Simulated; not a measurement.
# What NaVS3 in I4/mcm, a phase reached by a soft mode distorts into, part 2 of 3

Which phase does NaVS3 in I4/mcm, a phase reached by a soft mode fall into along its unstable mode, and how much energy does it gain?

DFT PBEsol, scalar-relativistic, plane waves, PAW; PAW set soft_1.

So far. Step 4 (The mode frozen in, largest atomic shift 0.22 Å): The run ends at a pressure of 1.23 GPa, with forces up to 0.44 eV/Å. Step 5 (Energy along the mode, all amplitudes (two of the runs …): The lowest of the steps tried is at 0.22 Å, 11.0 meV/atom below the parent; the bottom of the well need not coincide with a step.

The structure was built from a prototype and need not be the compound's stable phase.

### 6. Relaxing from the distorted cell

Starting from the lowest point found, all atoms and the cell are let go, so that strain and other modes of the same symmetry can join in.

input.yaml

```yaml
crystal:
  lattice:
    - [-3.2373044799, 3.2373044799, 4.5684121978]
    - [3.2373044799, -3.2373044799, 4.5684121978]
    - [3.2373044799, 3.2373044799, -4.5684121978]
  atoms:
    - { symbol: Na, position: [0.7554650392, 0.7554650392, 0.0] }
    - { symbol: Na, position: [0.2554650392, 0.2554650392, 0.0] }
    - { symbol: V, position: [-0.0240783877, 0.4759216123, 0.5] }
    - { symbol: V, position: [0.4759216123, -0.0240783877, 0.5] }
    - { symbol: S, position: [0.751409395, 0.251409395, 0.5] }
    - { symbol: S, position: [0.251409395, 0.751409395, 0.5] }
    - { symbol: S, position: [0.7731373172, 0.2731373172, 0.013343755] }
    - { symbol: S, position: [0.2597935622, 0.7597935622, 0.986656245] }
    - { symbol: S, position: [0.2731373172, 0.2597935622, 0.5] }
    - { symbol: S, position: [0.7597935622, 0.7731373172, 0.5] }
kpoints:
  mp_grid: { grid: [8, 8, 8] }
hamiltonian:
  xc: pbesol
  pseudopotentials: { kind: paw, paw: { folder: soft_1 }, xc_functional: pbe }
scf:
  occupations: { method: methfessel_paxton, width: 0.2 }
output:
  forces: true
  stress: true
  eigenvalues: true
relax:
  adjacent_minimum: "off"
  f_tol: 0.002
  max_steps: 120
  cell: { stress_tol: 0.03 }
```

The run is started by

```sh
$ dft run input.yaml --threads 8 --pin off --max-ram 16384MiB --backend cpu --events-out ev --progress --plain --runs-dir out
```

Numbers of over 12 decimals in the logs are rounded to 6 here.

What it wrote:

```text
[...]
Crystal: 10 atoms, lattice volume = 191.510 Å³
Basis set: ecut = 420 eV, 3719 PW (Γ), exchange–correlation on 90×90×90 points (8 copies of the dense FFT grid, shifted against one another)
Bands: 50, of which v1, the nominal top of the filled ones, is band 40 counted from 1 (39 counted from 0)
Symmetry: 8 space group operations
[...]
k-points: 59 of 512 (time reversal used)
[...]
SCF iter   1: F=—  HF=-14042.145597 eV  |F-HF|=—  |Δ(HF+E_count)|=         —  Δρ=1.13e-1  dr2=4.07e1  ethr=3.10e-3  ⟨swp⟩=8.4  Hψ=12312  notcnv=0
[...]
SCF iter  10: F=-14038.443779 eV  HF=-14038.443779 eV  |F-HF|=3.74e-9  |Δ(HF+E_count)|=   1.24e-9  S|Δr|=    0.00e0  Δρ=4.09e-6  dr2=4.14e-8  ethr=1.25e-10  ⟨swp⟩=8.4  Hψ=12320  notcnv=0
SCF 1 converged in 10 iterations: F = -14038.443779 eV  dr2 = 4.14e-8
[...]
relax step   1: F+E_penalty+E_count = -14038.44377903 eV  Δ(F+E_penalty+E_count) = +0.000e0 eV  max|allowed force component| = 4.356e-1 eV/Å  Δτ_max = 0.0000 Å  P = +1.229 GPa  Ω = 191.510 Å³  (10 SCF iters, dr2 threshold 1.00e-7 eV, accepted)
Crystal: 10 atoms, lattice volume = 192.613 Å³
Basis set: ecut = 420 eV, 3751 PW (Γ), exchange–correlation on 90×90×90 points (8 copies of the dense FFT grid, shifted against one another)
[...]
iter 1 solved again at ethr=8.16e-5 eV; its pass at ethr=3.10e-3 eV (dr2=6.53e-2 eV) is discarded
[...]
SCF iter   7: F=-14038.528380 eV  HF=-14038.528380 eV  |F-HF|=1.25e-7  |Δ(HF+E_count)|=   2.10e-7  S|Δr|=    0.00e0  Δρ=1.37e-5  dr2=3.42e-7  ethr=1.25e-9  ⟨swp⟩=7.7  Hψ=12766  notcnv=0
SCF 2 converged in 7 iterations: F = -14038.528380 eV  dr2 = 3.42e-7
relax step   2: F+E_penalty+E_count = -14038.52838032 eV  Δ(F+E_penalty+E_count) = -8.460e-2 eV  max|allowed force component| = 5.712e-1 eV/Å  Δτ_max = 0.0462 Å  P = +0.059 GPa  Ω = 192.613 Å³  energy of the carried Pulay correction = -3.309e-4 eV  (7 SCF iters, dr2 threshold 1.00e-6 eV, accepted)
Crystal: 10 atoms, lattice volume = 193.279 Å³
Basis set: ecut = 420 eV, 3767 PW (Γ), exchange–correlation on 90×90×90 points (8 copies of the dense FFT grid, shifted against one another)
[...]
SCF iter   7: F=-14038.581757 eV  HF=-14038.581758 eV  |F-HF|=2.53e-7  |Δ(HF+E_count)|=   3.19e-7  S|Δr|=    0.00e0  Δρ=1.33e-5  dr2=5.37e-7  ethr=1.25e-9  ⟨swp⟩=7.8  Hψ=13125  notcnv=0
SCF 3 converged in 7 iterations: F = -14038.581757 eV  dr2 = 5.37e-7
relax step   3: F+E_penalty+E_count = -14038.58175744 eV  Δ(F+E_penalty+E_count) = -5.338e-2 eV  max|allowed force component| = 6.401e-1 eV/Å  Δτ_max = 0.0461 Å  P = -0.274 GPa  Ω = 193.279 Å³  energy of the carried Pulay correction = -5.301e-4 eV  (7 SCF iters, dr2 threshold 1.00e-6 eV, accepted)
[... from here on, the SCF cycles and remarks between the steps are left out ...]
relax step   4: F+E_penalty+E_count = -14038.63095798 eV  Δ(F+E_penalty+E_count) = -4.920e-2 eV  max|allowed force component| = 7.776e-1 eV/Å  Δτ_max = 0.1292 Å  P = -0.288 GPa  Ω = 195.420 Å³  energy of the carried Pulay correction = -1.165e-3 eV  (8 SCF iters, dr2 threshold 1.00e-6 eV, accepted)
relax step   5: F+E_penalty+E_count = -14038.73248271 eV  Δ(F+E_penalty+E_count) = -1.015e-1 eV  max|allowed force component| = 1.754e-1 eV/Å  Δτ_max = 0.0550 Å  P = -0.425 GPa  Ω = 198.666 Å³  energy of the carried Pulay correction = -2.115e-3 eV  (7 SCF iters, dr2 threshold 1.00e-6 eV, accepted)
relax step   6: F+E_penalty+E_count = -14038.78475304 eV  Δ(F+E_penalty+E_count) = -5.227e-2 eV  max|allowed force component| = 5.235e-1 eV/Å  Δτ_max = 0.0675 Å  P = +0.489 GPa  Ω = 201.331 Å³  energy of the carried Pulay correction = -2.883e-3 eV  (7 SCF iters, dr2 threshold 1.00e-6 eV, accepted)
relax step   7: F+E_penalty+E_count = -14038.80276927 eV  Δ(F+E_penalty+E_count) = -1.802e-2 eV  max|allowed force component| = 2.168e-1 eV/Å  Δτ_max = 0.0070 Å  P = +0.508 GPa  Ω = 201.465 Å³  energy of the carried Pulay correction = -2.921e-3 eV  (6 SCF iters, dr2 threshold 1.00e-6 eV, accepted)
relax step   8: F+E_penalty+E_count = -14038.80780164 eV  Δ(F+E_penalty+E_count) = -5.032e-3 eV  max|allowed force component| = 1.463e-2 eV/Å  Δτ_max = 0.0061 Å  P = -0.133 GPa  Ω = 203.423 Å³  energy of the carried Pulay correction = -3.478e-3 eV  (7 SCF iters, dr2 threshold 1.00e-6 eV, accepted)
relax step   9: F+E_penalty+E_count = -14038.80879718 eV  Δ(F+E_penalty+E_count) = -9.955e-4 eV  max|allowed force component| = 2.635e-2 eV/Å  Δτ_max = 0.0125 Å  P = +0.001 GPa  Ω = 202.865 Å³  energy of the carried Pulay correction = -3.320e-3 eV  (7 SCF iters, dr2 threshold 5.55e-8 eV, accepted)
relax step  10: F+E_penalty+E_count = -14038.81127479 eV  Δ(F+E_penalty+E_count) = -2.478e-3 eV  max|allowed force component| = 4.888e-2 eV/Å  Δτ_max = 0.0476 Å  P = +0.206 GPa  Ω = 201.995 Å³  energy of the carried Pulay correction = -3.072e-3 eV  (8 SCF iters, dr2 threshold 4.34e-8 eV, accepted)
relax step  11: F+E_penalty+E_count = -14038.81836498 eV  Δ(F+E_penalty+E_count) = -7.090e-3 eV  max|allowed force component| = 1.446e-1 eV/Å  Δτ_max = 0.1950 Å  P = +0.885 GPa  Ω = 200.053 Å³  energy of the carried Pulay correction = -2.516e-3 eV  (7 SCF iters, dr2 threshold 2.08e-7 eV, accepted)
relax step  12: F+E_penalty+E_count = -14038.82659774 eV  Δ(F+E_penalty+E_count) = -8.233e-3 eV  max|allowed force component| = 9.043e-2 eV/Å  Δτ_max = 0.0122 Å  P = +0.570 GPa  Ω = 201.616 Å³  energy of the carried Pulay correction = -2.964e-3 eV  (5 SCF iters, dr2 threshold 1.00e-6 eV, accepted)
relax step  13: F+E_penalty+E_count = -14038.83476963 eV  Δ(F+E_penalty+E_count) = -8.172e-3 eV  max|allowed force component| = 3.938e-2 eV/Å  Δτ_max = 0.0754 Å  P = +0.077 GPa  Ω = 205.594 Å³  energy of the carried Pulay correction = -4.090e-3 eV  (6 SCF iters, dr2 threshold 1.00e-6 eV, accepted)
relax step  14: F+E_penalty+E_count = -14038.81492693 eV  Δ(F+E_penalty+E_count) = +1.984e-2 eV  max|allowed force component| = 1.262e-1 eV/Å  Δτ_max = 0.1594 Å  P = +0.456 GPa  Ω = 205.799 Å³  energy of the carried Pulay correction = -4.147e-3 eV  (7 SCF iters, dr2 threshold 9.69e-8 eV, rejected (line search))
relax step  15: F+E_penalty+E_count = -14038.83641151 eV  Δ(F+E_penalty+E_count) = -1.642e-3 eV  max|allowed force component| = 3.496e-2 eV/Å  Δτ_max = 0.0137 Å  P = +0.038 GPa  Ω = 205.278 Å³  energy of the carried Pulay correction = -4.001e-3 eV  (10 SCF iters, accepted)
relax step  16: F+E_penalty+E_count = -14038.83362692 eV  Δ(F+E_penalty+E_count) = +2.785e-3 eV  max|allowed force component| = 2.620e-1 eV/Å  Δτ_max = 0.0068 Å  P = +0.226 GPa  Ω = 205.170 Å³  energy of the carried Pulay correction = -3.971e-3 eV  (6 SCF iters, dr2 threshold 7.64e-8 eV, rejected (line search))
relax step  17: F+E_penalty+E_count = -14038.83657693 eV  Δ(F+E_penalty+E_count) = -1.654e-4 eV  max|allowed force component| = 5.935e-3 eV/Å  Δτ_max = 0.0033 Å  P = +0.008 GPa  Ω = 205.384 Å³  energy of the carried Pulay correction = -4.031e-3 eV  (8 SCF iters, accepted)
relax step  18: F+E_penalty+E_count = -14038.83664721 eV  Δ(F+E_penalty+E_count) = -7.028e-5 eV  max|allowed force component| = 2.438e-3 eV/Å  Δτ_max = 0.0099 Å  P = -0.009 GPa  Ω = 205.531 Å³  energy of the carried Pulay correction = -4.072e-3 eV  (7 SCF iters, dr2 threshold 2.20e-9 eV, accepted)
relax step  19: F+E_penalty+E_count = -14038.83665362 eV  Δ(F+E_penalty+E_count) = -6.411e-6 eV  max|allowed force component| = 2.748e-3 eV/Å  Δτ_max = 0.0020 Å  P = -0.000 GPa  Ω = 205.546 Å³  energy of the carried Pulay correction = -4.076e-3 eV  (6 SCF iters, dr2 threshold 3.72e-10 eV, accepted)
relax step  20: F+E_penalty+E_count = -14038.83667266 eV  Δ(F+E_penalty+E_count) = -1.903e-5 eV  max|allowed force component| = 2.374e-4 eV/Å  Δτ_max = 0.0030 Å  P = -0.002 GPa  Ω = 205.541 Å³  energy of the carried Pulay correction = -4.075e-3 eV  (6 SCF iters, dr2 threshold 4.72e-10 eV, accepted)
relax step  21: F+E_penalty+E_count = -14038.87511253 eV  Δ(F+E_penalty+E_count) = -3.844e-2 eV  max|allowed force component| = 7.184e-3 eV/Å  Δτ_max = 0.0000 Å  P = +0.254 GPa  Ω = 205.541 Å³  stress off target by 6.95e-1 GPa  SCF on the basis re-selected at this cell (its energy is not comparable with the rows above)  (9 SCF iters)
relax step  22: F+E_penalty+E_count = -14038.88060023 eV  Δ(F+E_penalty+E_count) = -5.488e-3 eV  max|allowed force component| = 1.146e-2 eV/Å  Δτ_max = 0.0083 Å  P = +0.176 GPa  Ω = 206.406 Å³  energy of the carried Pulay correction = -2.122e-4 eV  (5 SCF iters, dr2 threshold 1.00e-6 eV, accepted)
relax step  23: F+E_penalty+E_count = -14038.89010602 eV  Δ(F+E_penalty+E_count) = -9.506e-3 eV  max|allowed force component| = 2.320e-2 eV/Å  Δτ_max = 0.0682 Å  P = +0.087 GPa  Ω = 210.351 Å³  energy of the carried Pulay correction = -1.276e-3 eV  (6 SCF iters, dr2 threshold 7.08e-7 eV, accepted)
relax step  24: F+E_penalty+E_count = -14038.88974439 eV  Δ(F+E_penalty+E_count) = +3.616e-4 eV  max|allowed force component| = 6.448e-2 eV/Å  Δτ_max = 0.0192 Å  P = -0.158 GPa  Ω = 210.777 Å³  energy of the carried Pulay correction = -1.438e-3 eV  (6 SCF iters, dr2 threshold 3.36e-8 eV, rejected (line search))
relax step  25: F+E_penalty+E_count = -14038.89038155 eV  Δ(F+E_penalty+E_count) = -2.755e-4 eV  max|allowed force component| = 2.815e-2 eV/Å  Δτ_max = 0.0094 Å  P = +0.010 GPa  Ω = 210.496 Å³  energy of the carried Pulay correction = -1.332e-3 eV  (9 SCF iters, accepted)
relax step  26: F+E_penalty+E_count = -14038.88966135 eV  Δ(F+E_penalty+E_count) = +7.202e-4 eV  max|allowed force component| = 1.310e-1 eV/Å  Δτ_max = 0.0094 Å  P = -0.163 GPa  Ω = 210.204 Å³  energy of the carried Pulay correction = -1.246e-3 eV  (6 SCF iters, dr2 threshold 4.95e-8 eV, rejected (line search))
relax step  27: F+E_penalty+E_count = -14038.89052351 eV  Δ(F+E_penalty+E_count) = -1.420e-4 eV  max|allowed force component| = 7.570e-3 eV/Å  Δτ_max = 0.0038 Å  P = +0.011 GPa  Ω = 210.292 Å³  energy of the carried Pulay correction = -1.269e-3 eV  (8 SCF iters, accepted)
relax step  28: F+E_penalty+E_count = -14038.89054927 eV  Δ(F+E_penalty+E_count) = -2.576e-5 eV  max|allowed force component| = 7.245e-4 eV/Å  Δτ_max = 0.0011 Å  P = -0.002 GPa  Ω = 210.237 Å³  energy of the carried Pulay correction = -1.254e-3 eV  (5 SCF iters, dr2 threshold 3.58e-9 eV, accepted)
[...]
SCF iter   1: F=—  HF=-14038.889742 eV  |F-HF|=—  |Δ(HF+E_count)|=         —  Δρ=3.64e-4  dr2=6.82e-6  ethr=4.85e-6  ⟨swp⟩=3.1  Hψ=19367  notcnv=0
eigensolver tolerance schedule: the retry pair's looser diagonalisation over-reported the residual by 568.49 of it (diagonalisation noise at 8.19 of the residual, at the tolerance the schedule requests for it); recorded, not acted on — ethr = c·dr2/N_el stays at c = 1.0e-1
[...]
SCF iter   2: F=—  HF=-14038.892122 eV  |F-HF|=—  |Δ(HF+E_count)|=   2.38e-3  S|Δr|=    0.00e0  Δρ=2.08e-5  dr2=1.52e-6  ethr=8.52e-9  ⟨swp⟩=2.9  Hψ=5765  notcnv=0
[...]
SCF iter   7: F=-14038.892122 eV  HF=-14038.892122 eV  |F-HF|=1.82e-12  |Δ(HF+E_count)|=  3.64e-12  S|Δr|=    0.00e0  Δρ=3.04e-8  dr2=1.37e-12  ethr=1.00e-12  ⟨swp⟩=5.8  Hψ=10715  notcnv=0
SCF 29 converged in 7 iterations: F = -14038.892122 eV  dr2 = 1.37e-12
relax step  29: F+E_penalty+E_count = -14038.89212226 eV  Δ(F+E_penalty+E_count) = -1.573e-3 eV  max|allowed force component| = 9.505e-4 eV/Å  Δτ_max = 0.0000 Å  P = -0.004 GPa  Ω = 210.237 Å³  stress off target by 1.07e-2 GPa  SCF on the basis re-selected at this cell (its energy is not comparable with the rows above)  (7 SCF iters)
[...]
SCF converged after 7 iterations
[...]
Free energy (F): -14038.892122 eV
[...]
Internal energy: -14038.904588 eV  (E = F + TS)
E sigma→0 (E₀):  -14038.895239 eV
Entropy (-TS):   0.012466 eV (1.247 meV/atom)
Fermi energy:    6.005312 eV
[...]
--- Forces (eV/Å), atoms counted from 1 ---
  atom   1  Na    -0.00000000     0.00000000    -0.00015384
  atom   2  Na    -0.00000000     0.00000000    -0.00015384
  atom   3  V     -0.00000000    -0.00000000     0.00095043
  atom   4  V     -0.00000000     0.00000000     0.00095043
  atom   5  S     -0.00000000     0.00000000     0.00000695
  atom   6  S     -0.00000000    -0.00000000     0.00000695
  atom   7  S     -0.00005979    -0.00005979    -0.00040198
  atom   8  S      0.00005979     0.00005979    -0.00040198
  atom   9  S      0.00005979    -0.00005979    -0.00040198
  atom  10  S     -0.00005979     0.00005979    -0.00040198
  max |Σ_I F_I| component: 8.40e-7 eV/Å
--- Stress (GPa, compression-positive) ---
       -0.010658       0.000000      -0.000000
        0.000000      -0.010658       0.000000
       -0.000000       0.000000       0.008051
  P = ⅓ Tr σ = -0.0044 GPa (-0.044 kbar)
--- Band table (eV; the first three rows and the last of 59) ---
  k-point 0: bands = [... 36 lower, 4.9477, 5.1330, 5.3801, 5.3801, 6.0708, 6.0708, 6.4177, 6.9652, ... 6 higher]
  k-point 1: bands = [... 36 lower, 4.7763, 4.9357, 5.2122, 5.9503, 6.0429, 6.1449, 6.3623, 6.7436, ... 6 higher]
  k-point 2: bands = [... 36 lower, 4.3098, 4.6625, 4.9066, 5.5816, 6.0175, 6.1820, 6.4189, 6.4931, ... 6 higher]
  k-point 58: bands = [... 36 lower, 3.5727, 5.1392, 5.3935, 5.3935, 5.6561, 6.5658, 6.5741, 6.5741, ... 6 higher]
--- Relaxed structure (27 steps of the walk, 23 accepted, 2 SCFs on fresh bases) ---
  F+E_penalty+E_count = -14038.89212226 eV   max|allowed force component| = 9.505e-4 eV/Å   (the final SCF, on the basis selected at the relaxed cell)
  cell:  # Å, volume = 210.2372 Å³
    - [-3.061140, 3.061140, 5.608969]
    - [3.061140, -3.061140, 5.608969]
    - [3.061140, 3.061140, -5.608969]
  atoms:
    - { symbol: Na, position: [0.721179, 0.721179, 3.3339536680375726e-17] }
    - { symbol: Na, position: [0.221179, 0.221179, 3.698823318954881e-18] }
    - { symbol: V, position: [-0.037272, 0.462728, 0.500000] }
    - { symbol: V, position: [0.462728, -0.037272, 0.500000] }
    - { symbol: S, position: [0.777967, 0.277967, 0.500000] }
    - { symbol: S, position: [0.277967, 0.777967, 0.500000] }
    - { symbol: S, position: [0.776935, 0.276935, 1.7804875479143778e-5] }
    - { symbol: S, position: [0.276917, 0.776917, 0.999982] }
    - { symbol: S, position: [0.276935, 0.276917, 0.5] }
    - { symbol: S, position: [0.776917, 0.776935, 0.500000] }
```

Elapsed: 3.1 min, on 8 threads of Arm Neoverse V2, shared host; peak memory 1 GiB.

Step by step (22 of 29):

```csv
step,energy less that of the first step (eV),largest force component (eV/Å),pressure (GPa),volume (Å³)
1,0.0000,0.4356,1.23,191.51
2,-0.0846,0.5712,0.06,192.61
4,-0.1872,0.7776,-0.29,195.42
5,-0.2887,0.1754,-0.43,198.67
6,-0.3410,0.5235,0.49,201.33
8,-0.3640,0.0146,-0.13,203.42
9,-0.3650,0.0263,0.00,202.86
10,-0.3675,0.0489,0.21,201.99
12,-0.3828,0.0904,0.57,201.62
13,-0.3910,0.0394,0.08,205.59
14,-0.3711,0.1262,0.46,205.80
16,-0.3898,0.2620,0.23,205.17
17,-0.3928,0.0059,0.01,205.38
18,-0.3929,0.0024,-0.01,205.53
20,-0.3929,0.0002,0.00,205.54
21*,-0.4313,0.0072,0.25,205.54
22,-0.4368,0.0115,0.18,206.41
24,-0.4460,0.0645,-0.16,210.78
25,-0.4466,0.0282,0.01,210.50
26,-0.4459,0.1310,-0.16,210.20
28,-0.4468,0.0007,0.00,210.24
29*,-0.4483,0.0010,0.00,210.24
```

Relaxation steps marked * repeat the geometry before them on a plane-wave basis chosen anew for their cell, so energy and pressure can jump there. Other such steps can lie between the rows shown. Relaxation steps 14, 16, 24, 26 were tried and not accepted.

Forces are held to the 8 operations that the run works with; a distortion that breaks them can't arise in this run.

```csv
cell as run,before,after,change
a (Å),6.468,7.085,+9.5 %
b (Å),6.468,7.085,+9.5 %
c (Å),6.468,7.085,+9.5 %
α (°),119.93,128.81,+7.4 %
β (°),119.93,128.81,+7.4 %
γ (°),90.12,75.32,-16.4 %
volume (Å³/atom),19.15,21.02,+9.8 %
```

The atoms that moved most (Å, as changes of fractional coordinates times the final cell):

```csv
atom,dx,dy,dz,length
Na2,0.000,0.000,-0.385,0.385
Na1,0.000,0.000,-0.385,0.385
S5,0.000,0.000,0.298,0.298
S6,0.000,0.000,0.298,0.298
V3,0.000,0.000,-0.148,0.148
V4,0.000,0.000,-0.148,0.148
S7,-0.041,-0.041,0.117,0.131
S9,0.041,-0.041,0.117,0.131
```

Final coordinates:

```cif
data_structure
_symmetry_space_group_name_H-M 'P 1'
_symmetry_Int_Tables_number 1
_cell_length_a 7.0853
_cell_length_b 7.0853
_cell_length_c 7.0853
_cell_angle_alpha 128.806
_cell_angle_beta 128.806
_cell_angle_gamma 75.323
_cell_volume 210.24
loop_
_atom_site_label
_atom_site_type_symbol
_atom_site_fract_x
_atom_site_fract_y
_atom_site_fract_z
_atom_site_occupancy
Na1 Na 0.72118 0.72118 0.00000 1
Na2 Na 0.22118 0.22118 0.00000 1
V3 V 0.96273 0.46273 0.50000 1
V4 V 0.46273 0.96273 0.50000 1
S5 S 0.77797 0.27797 0.50000 1
S6 S 0.27797 0.77797 0.50000 1
S7 S 0.77694 0.27694 0.00002 1
S8 S 0.27692 0.77692 0.99998 1
S9 S 0.27694 0.27692 0.50000 1
S10 S 0.77692 0.77694 0.50000 1
```

Numbers from this step:

```
pressure        : -0.004422 GPa
volume per atom : 21.02 Å³
```

The distorted start has space group I4cm; the relaxation ends in P4mm.

### 7. The new phase in its own primitive cell

The relaxed structure is symmetrised, reduced to its primitive cell and relaxed tightly, as its phonons need.

System of this step: NaVS3 (model cell, started as cubic perovskite with V in the octahedra). Symmetry: P4mm, No. 99, tetragonal system. Conventional cell: a = 4.329 Å, b = 4.329 Å, c = 5.609 Å, α = 90.00°, β = 90.00°, γ = 90.00°. Nearest to Na lie 8 S at 3.07 to 3.13 Å. Nearest to V lie 5 S at 2.07 to 2.28 Å. S has 1 V at 2.07 Å and 4 Na at 3.13 Å nearest. Nearest to S lie 2 V at 2.28 Å and 2 Na at 3.07 Å. Farther neighbours and most contacts between anions are not listed.

input.yaml, the sections that differ from step 6:

```yaml
crystal:
  lattice:
    - [4.329106278, 0.0, 0.0]
    - [0.0, 4.329106278, 0.0]
    - [0.0, 0.0, 5.6089690539]
  atoms:
    - { symbol: Na, position: [0.0, 0.0, 0.5576417024] }
    - { symbol: V, position: [0.5, 0.5, 0.0745431934] }
    - { symbol: S, position: [0.5, 0.5, 0.4440659904] }
    - { symbol: S, position: [0.5, 0.0, 0.946147631] }
    - { symbol: S, position: [0.0, 0.5, 0.946147631] }
kpoints:
  mp_grid: { grid: [8, 8, 6] }
relax:
  adjacent_minimum: "off"
  f_tol: 0.001
  max_steps: 60
  cell: { stress_tol: 0.01 }
# hamiltonian, scf, output: as in step 6
```

What it wrote:

```text
[...]
Crystal: 5 atoms, lattice volume = 105.119 Å³
Basis set: ecut = 420 eV, 2043 PW (Γ), exchange–correlation on 60×60×80 points (8 copies of the dense FFT grid, shifted against one another)
Bands: 25, of which v1, the nominal top of the filled ones, is band 20 counted from 1 (19 counted from 0)
Symmetry: 8 space group operations
[...]
k-points: 60 of 384 (time reversal used)
[...]
--- Relaxed structure (4 steps of the walk, 4 accepted, 1 SCFs on fresh bases) ---
[...]
cell:  # Å, volume = 105.1686 Å³
    - [4.332306, 0, 0]
    - [0, 4.332306, 0.0]
    - [0, 0.0, 5.603352]
  atoms:
    - { symbol: Na, position: [0, 0, 0.559551] }
    - { symbol: V, position: [0.5, 0.5, 0.073897] }
    - { symbol: S, position: [0.5, 0.5, 0.443474] }
    - { symbol: S, position: [0.5, 0, 0.945812] }
    - { symbol: S, position: [0, 0.5, 0.945812] }
[key lines of the parts left out:]
SCF converged after 7 iterations
Free energy (F): -7019.453354 eV
Fermi energy:    5.979946 eV
P = ⅓ Tr σ = -0.0047 GPa (-0.047 kbar)
```

The job ended after 9.3 s (8 threads; peak memory 0.53 GiB).

(Continued in part 3 of 3.)

[Logs are printed without paths, hosts, clocks, repeated set-up lines and the standing remarks that a program may print on its own settings, such as how far it seeks lower states.]

[Hosts, paths, dates, database ids (printed as entryN), source tags and the programs' standing remarks are cut or masked in the printed files.]
